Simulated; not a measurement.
Computed results, one entry a study.

```json
{"subject": "The arsenene bilayer (AB) between two gates", "lattice_ang": [[3.6692, 0.0, -0.0], [-1.8346, 3.1776, 0.0], [0.0, 0.0, 40.7245]], "atoms": [["As", 0.6667, 0.3333, 0.4395], ["As", 0.3333, 0.6667, 0.4726], ["As", 0.0, 0.0, 0.5274], ["As", 0.6667, 0.3333, 0.5605]], "method": "plane-wave DFT, PBE-D3(BJ), built-in PAW (and 2 further levels or steps)", "program": "unnamed code", "settings_of_one_run": "cutoff 420 eV, 48×48×1 k-mesh, Fermi-Dirac occupations, smearing width 0.02585 eV, 2 layers, stack arsenene bilayer (AB), gates two, opposite, displacement field 0, PAW set soft 2, distance from the layer to a gate 5 Å", "cost": "9 runs, 10 min in all on 8 threads of Arm Neoverse V2, shared host (the runs of this entry)", "notes": "The program’s warnings: xc potential rough in thin density. Spin-orbit coupling is left out.", "results": {"gap_with_uncharged_gates": "0.0964 eV", "electrostatic_distance_between_the_gates": "7.61 Å", "geometric_distance_between_the_gates": "14.9 Å", "gap_at_3p62_v_nm": "0.0970 eV"}}
```

[Logs are printed without paths, hosts, clocks, repeated set-up lines and the standing remarks that a program may print on its own settings, such as how far it seeks lower states.]

[Hosts, paths, dates, database ids (printed as entryN), source tags and the programs' standing remarks are cut or masked in the printed files.]

[Maps of the electrostatic potential energy from the program leave out the sawtooth potential of an applied field or a dipole correction, so their vacuum need not be flat; planar profiles and work functions include it.]
